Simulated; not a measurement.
# ZrSe2/ZrSe2 (1T multilayer): band gap by G0W0 on HSE06, part 2 of 2

How far does one-shot GW move the HSE06 gap of ZrSe2/ZrSe2 (1T multilayer)?

HSE06, then G0W0 on it, plane waves, PAW. Known limits of the many-body steps: finite bands, screening cutoff and k mesh; no spin-orbit coupling in G0W0; screening cutoff under 40 eV.

So far. Step 2 (HSE06 levels on the mesh and at listed points): Over mesh and listed points the gap is 0.883 eV, from k = Γ to k = (0.500, 0.000, 0.000). The least direct gap found is 1.775 eV, at k = Γ.

In doubt: masses and optical values from hybrid runs of this build are listed as unsure (step 3), which bears on the screening that GW takes from such a start.

## 3. The quasiparticle correction

G0W0 replaces the xc potential by a self-energy built once from the orbitals of the start. Levels are corrected in the window of bands that the input names, at points of the mesh.

This step: G0W0 on HSE06, plane waves, PAW; PAW set soft_1.

input.yaml

```yaml
crystal:
  lattice:
    - [3.7126241146, 0.0, 0.0]
    - [-1.8563120573, 3.2152267979, 0.0]
    - [0.0, 0.0, 41.4]
  atoms:
    - { symbol: Zr, position: [0.0, 0.0, 0.4281342289] }
    - { symbol: Se, position: [0.3333333333, 0.6666666667, 0.4661160946] }
    - { symbol: Se, position: [0.6666666667, 0.3333333333, 0.39033827] }
    - { symbol: Zr, position: [0.0, 0.0, 0.5718657711] }
    - { symbol: Se, position: [0.3333333333, 0.6666666667, 0.60966173] }
    - { symbol: Se, position: [0.6666666667, 0.3333333333, 0.5338839054] }
  periodic: [true, true, false]
kpoints:
  mp_grid: { grid: [6, 6, 1] }
hamiltonian:
  xc: hse06
  pseudopotentials: { kind: paw, paw: { folder: soft_1 } }
scf:
  occupations: { method: fixed }
gw:
  n_empty_bands: 273
  ecut_chi: 39
  qp_bands: [v2, c2]
  qp_kpoints: band_edges
  screening: { model: contour_deformation }
```

Command:

```console
$ dft run input.yaml --threads 4 --pin off --max-ram 17510MiB --backend cpu --events-out ev --progress --plain --runs-dir out
```

Numbers of over 12 decimals in the logs are rounded to 6 here.

Log:

```text
[...]
Crystal: 6 atoms, lattice volume = 494.189 Å³
Basis set: ecut = 420 eV, 9715 PW (Γ)
Bands: 53, of which v1, the nominal top of the filled ones, is band 44 counted from 1 (43 counted from 0)
Symmetry: 12 space group operations
[...]
k-points: 7 of 36
[...]
SCF iter   9: F=-30251.990577 eV  HF=-30251.990582 eV  |F-HF|=4.87e-6  |Δ(HF+E_count)|=   1.67e-6  Δρ=2.37e-5  dr2=4.99e-6  ethr=3.34e-8  ⟨swp⟩=4.3  Hψ=1243  notcnv=0  defer=1
SCF 1 stopped early in 9 iterations: F = -30251.990577 eV  dr2 = 4.99e-6
[...]
Frozen-core exchange: fock
SCF iter   1: F=—  HF=-30263.348580 eV  |F-HF|=—  |Δ(HF+E_count)|=         —  Δρ=5.05e-3  dr2=4.24e-1  ethr=5.68e-8  ⟨swp⟩=14.1  Hψ=2329  notcnv=0
[...]
SCF iter   7: F=-30263.260112 eV  HF=-30263.260114 eV  |F-HF|=1.92e-6  |Δ(HF+E_count)|=   4.00e-5  Δρ=1.34e-5  dr2=1.16e-5  ethr=5.68e-8  ⟨swp⟩=4.0  Hψ=974  notcnv=0
SCF 2 stopped early in 7 iterations: F = -30263.260112 eV  dr2 = 1.16e-5
hybrid outer 1: dexx = +3.215e-2 eV, tail = 2.50e-4 eV
[...]
Frozen-core exchange: fock
SCF iter   1: F=—  HF=-30263.260626 eV  |F-HF|=—  |Δ(HF+E_count)|=         —  Δρ=3.09e-5  dr2=8.71e-6  ethr=1.42e-6  ⟨swp⟩=2.4  Hψ=822  notcnv=0
[...]
SCF iter   5: F=-30263.260631 eV  HF=-30263.260631 eV  |F-HF|=6.45e-9  |Δ(HF+E_count)|=   2.04e-8  Δρ=7.53e-7  dr2=1.50e-8  ethr=5.05e-12  ⟨swp⟩=3.4  Hψ=1802  notcnv=0
SCF 3 converged in 5 iterations: F = -30263.260631 eV  dr2 = 1.50e-8
[...]
NSCF: frozen V_eff on 7 k-points
Exchange-term sweep: 0 of 7 (spin, k) points
Exchange-term sweep: 1 of 7 (spin, k) points, by pair densities for want of memory
Exchange-term sweep: 2 of 7 (spin, k) points, by pair densities for want of memory
Exchange-term sweep: 3 of 7 (spin, k) points, by pair densities for want of memory
Exchange-term sweep: 4 of 7 (spin, k) points, by pair densities for want of memory
Exchange-term sweep: 5 of 7 (spin, k) points, by pair densities for want of memory
Exchange-term sweep: 6 of 7 (spin, k) points, by pair densities for want of memory
Exchange-term sweep: 7 of 7 (spin, k) points, by pair densities for want of memory
G₀W₀ screening: q 1/7
[... further progress lines ...]
[...]
Free energy (F): -30263.260631 eV
Frozen-core exchange: fock
[...]
Internal energy: -30263.260631 eV  (E = F + TS)
E sigma→0 (E₀):  -30263.260631 eV
Fermi energy:    -5.957910 eV
[...]
--- Band table (eV; the first three rows and the last of 7) ---
  k-point 0: bands = [... 40 lower, -6.1139, -6.1139, -5.9579, -5.9579, -4.1832, -4.1832, -4.1587, -4.1587]
  k-point 1: bands = [... 40 lower, -7.1764, -6.8719, -6.6782, -6.4641, -4.2545, -4.2471, -3.3189, -3.3025]
  k-point 2: bands = [... 40 lower, -7.7856, -7.4024, -7.1651, -7.0773, -4.8369, -4.7330, -2.6015, -2.5236]
  k-point 6: bands = [... 40 lower, -8.6318, -8.4033, -8.4033, -8.1898, -3.2530, -3.2037, -2.8027, -2.8027]
  the weakly bound empty levels are not read free of the cell's end (exact_exchange)
  guard bands above this table: 5 of the run's 53 bands. The solve was not asked for them (output.publish_guard_bands: true or output.eigenvalues: true publishes all)
--- G₀W₀: contour deformation, 7 samples at zero and on the imaginary axis and 2 off it, 36 q-points, 273 empty bands' worth ---
  eigenvalues of the whole cell's RPA ε∞ on this k-mesh (on a slab, of 1 + 4πα/V) = 1.2389, 4.5805, 4.5805; static W/v taken at q = 0 is 0.387654
  bands read: the sum over 317 bands ends inside a degenerate multiplet in 2 slots, whose members it reads at an even weight; the widest, k=0: bands 317 to 318 (counted from 1) at 1/2 each
  gw.qp_kpoints: band_edges: 4 of 7 stored k-points solved, in 1 pass; an edge of the gap read off the rows below is read off those points alone
    valence top: of the k-points left out ik 4 came nearest to being solved in a further pass, in band 44 (counted from 1, as in the quasiparticle table): it holds the edge there only if its correction is more favourable than any solved in that band by at least 0.964 eV; those differ by 0.058 eV
    conduction bottom: of the k-points left out ik 5 came nearest to being solved in a further pass, in band 45 (counted from 1, as in the quasiparticle table): it holds the edge there only if its correction is more favourable than any solved in that band by at least 0.932 eV; those differ by 0.078 eV
    ik  band        ε_KS         Σx   Σc(E_QP)       V_xc       Z   E_QP_lin       E_QP  E_QP is
     0    43     -5.9579   -17.6412     1.6696   -16.2822  0.7676    -5.6493    -5.6473  root
     0    44     -5.9579   -17.6412     1.6696   -16.2822  0.7676    -5.6493    -5.6473  root
     0    45     -4.1832   -10.2130    -4.2555   -15.0750  0.7483    -3.5650    -3.5768  root
     0    46     -4.1832   -10.2130    -4.2555   -15.0750  0.7483    -3.5650    -3.5768  root
     1    43     -6.6782   -17.0753     1.5285   -15.8158  0.7601    -6.4108    -6.4092  root
     1    44     -6.4641   -17.1627     1.8032   -15.6249  0.7606    -6.2003    -6.1987  root
     1    45     -4.2545    -9.9667    -4.0528   -14.5861  0.7502    -3.6777    -3.6879  root
     1    46     -4.2471   -10.0508    -4.0145   -14.6432  0.7513    -3.6587    -3.6692  root
     2    43     -7.1651   -17.3833     1.8943   -15.7396  0.7560    -6.9160    -6.9144  root
     2    44     -7.0773   -17.3224     1.9898   -15.5920  0.7532    -6.8195    -6.8179  root
     2    45     -4.8369    -9.6326    -3.7582   -13.9189  0.7573    -4.3009    -4.3089  root
     2    46     -4.7330    -9.8417    -3.7162   -14.1096  0.7570    -4.1724    -4.1814  root
     3    43     -7.3923   -17.2357     2.0732   -15.4004  0.7500    -7.1561    -7.1544  root
     3    44     -7.1515   -17.6574     2.0728   -15.8376  0.7573    -6.9001    -6.8985  root
     3    45     -5.0749    -9.7369    -3.6048   -13.8706  0.7591    -4.5383    -4.5461  root
     3    46     -4.9481    -9.9909    -3.5698   -14.1175  0.7584    -4.3824    -4.3913  root
```

Run time: 12 min. Hardware: 4 threads of Arm Neoverse V2, shared host; peak memory 8.7 GiB.

Numbers from this step:

```
bands summed                                    : 317
plane waves in the screening matrix             : 241
q-points in the mesh                            : 36
G0W0 gap over the corrected points              : 1.101 eV
k of the valence top                            : 0, 0, 0
k of the conduction bottom                      : 0, -0.5, 0
starting gap on the mesh                        : 0.8830 eV
Z at the valence top                            : 0.7676
Z at the conduction bottom                      : 0.7591
least direct G0W0 gap over the corrected points : 2.070 eV
```

Over 4 of 7 irreducible mesh points the G0W0 gap is 1.101 eV, from k = Γ to k = (0.000, -0.500, 0.000). The HSE06 gap of this run on the mesh is 0.883 eV. The two states that bound the G0W0 gap lie that far apart at the start, so the correction of the gap is 1.101 − 0.883 = +0.218 eV.

Labels follow the order of the start: v1 is the top filled band, c1 the lowest empty one; levels that stay degenerate share a row, the window can cut a multiplet, doubted levels are not marked in this list, bands outside the window were not corrected, and the list may be a part of the corrected levels. Levels before and after the correction, in eV, zero at the valence-band top of each column:

```tsv
	conduction bottom	valence top
HSE06	0.88	0.00
G0W0	1.10	0.00
```

```tsv
	level	occupation	energy (eV)
HSE06	Γ v2-v1	2	0.000
HSE06	Γ c1-c2	0	1.775
HSE06	(0 -0.5 0) v2	2	-1.434
HSE06	(0 -0.5 0) v1	2	-1.194
HSE06	(0 -0.5 0) c1	0	0.883
HSE06	(0 -0.5 0) c2	0	1.010
G0W0	Γ v2-v1	2	0.000
G0W0	Γ c1-c2	0	2.070
G0W0	(0 -0.5 0) v2	2	-1.507
G0W0	(0 -0.5 0) v1	2	-1.251
G0W0	(0 -0.5 0) c1	0	1.101
G0W0	(0 -0.5 0) c2	0	1.256
```

The parts of the quasiparticle energy for the two states that bound the G0W0 gap, in eV on the run's own scale (QP = start + Σx + Σc − Vxc, with Σc at the quasiparticle energy):

```tsv
edge	k	band	start	Σx	Σc	Vxc	Z	QP
valence top	Γ	43	−5.958	−17.641	1.670	−16.282	0.768	−5.647
conduction bottom	(0.000, -0.500, 0.000)	45	−5.075	−9.737	−3.605	−13.871	0.759	−4.546
```

For a hybrid start, Vxc holds its share of exact exchange.

## 4. Side by side

Each gap is the least one over the points named; times are wall times on shared hosts, not benchmarks. A G0W0 time includes the run's own self-consistent start. Runs with listed points see these and the mesh alone, so an edge that moves elsewhere is missed. Symmetry makes (0.500, 0.000, 0.000) and (0.000, -0.500, 0.000) one point.

```tsv
level	mesh	files, cutoff	bands summed, screening	points	gap (eV)	valence top	conduction bottom	least direct gap (eV)	time
HSE06	6×6×1	soft_1 PAW, 420 eV	-	mesh and listed points	0.883	Γ	(0.500, 0.000, 0.000)	1.775	2.4 min
G0W0@HSE06	6×6×1	soft_1 PAW, 420 eV	317, 39 eV	4 of 7 irreducible mesh points	1.101	Γ	(0.000, -0.500, 0.000)	2.070	12 min
```

## 5. Summary of results

```
HSE06 gap over mesh and listed points              : 0.883 eV, from k = Γ to k = (0.500, 0.000, 0.000)
G0W0@HSE06 gap over 4 of 7 irreducible mesh points : 1.101 eV, from k = Γ to k = (0.000, -0.500, 0.000)
GW settings                                        : 6×6×1 mesh, 273 empty bands, screening to 39 eV, PAW set soft_1 files
known limits                                       : finite bands, screening cutoff and k mesh; no spin-orbit coupling in G0W0; screening cutoff under 40 eV
```

**Reading.** Over 4 of 7 irreducible mesh points the G0W0 gap is 1.101 eV, from k = Γ to k = (0.000, -0.500, 0.000). The HSE06 gap of this run on the mesh is 0.883 eV. The two states that bound the G0W0 gap lie that far apart at the start, so the correction of the gap is 1.101 − 0.883 = +0.218 eV. The valence state moves by −5.647 − (−5.958) = +0.311 eV and the conduction state by −4.546 − (−5.075) = +0.529 eV, on the run's own scale; how far single levels stand from their limit in bands is not shown. Both edges that HSE06 shows over mesh and listed points lie at k points where levels were corrected. Levels at other points were not corrected, so a lower G0W0 gap elsewhere in the zone is not ruled out. No second run with other bands and screening cutoff is shown, so the distance to the basis limit is not known. On another start, G0W0@LDA runs of this series (6×6×1 mesh, soft_1 PAW; not shown as steps) give 0.680 eV with 286 bands and 36 eV and 0.769 eV with 632 bands and 65 eV. G0W0 on other starts in this series, not shown as steps and not all at these settings: 0.680 eV on LDA (6×6×1, soft_1 PAW, 286 bands, 36 eV). Two runs of this series at another level, not shown as steps, test spin-orbit coupling. LDA+SOC against LDA: 0.016 − 0.169 = −0.153 eV, with the same mesh, set of files (read in its fully relativistic form for the spin-orbit run) and cutoff, and both edges at the same k points. The spin-orbit run sees mesh and listed points alone, so its gap is an upper bound: the coupling can move an edge off these points, and the change over the zone, its sign included where it is small, is not known. The order of the bands was not checked, so with a gap cut this far they may have crossed. What spin-orbit coupling does to the G0W0 levels was not computed, so no sum with the G0W0 gap is formed. The G0W0 runs are scalar-relativistic. No pair of G0W0 runs that differ in the mesh alone is shown (6×6×1 is a supercell whose nearest images lie 22 Å apart), so the error from the mesh is not known here. G0W0 is shown with one set of atomic data (soft_1 PAW), so the error from the files is not known here. A screening cutoff under 40 eV is crude: G0W0@HSE06 with 317 bands at 39 eV.

[Paths, hosts, dates, memory and timing lines, banners, echoed tables and standing remarks are left out of the program output.]

[Logs are printed without paths, hosts, clocks, repeated set-up lines and the standing remarks that a program may print on its own settings, such as how far it seeks lower states.]

[Runs of the session that timed out or met a known fault of the program may be left out.]

[Cells called generated may have been cut or substituted from an entry of the Crystallography Open Database or the Materials Project.]

[Hosts, paths, dates, database ids (printed as entryN), source tags and the programs' standing remarks are cut or masked in the printed files.]
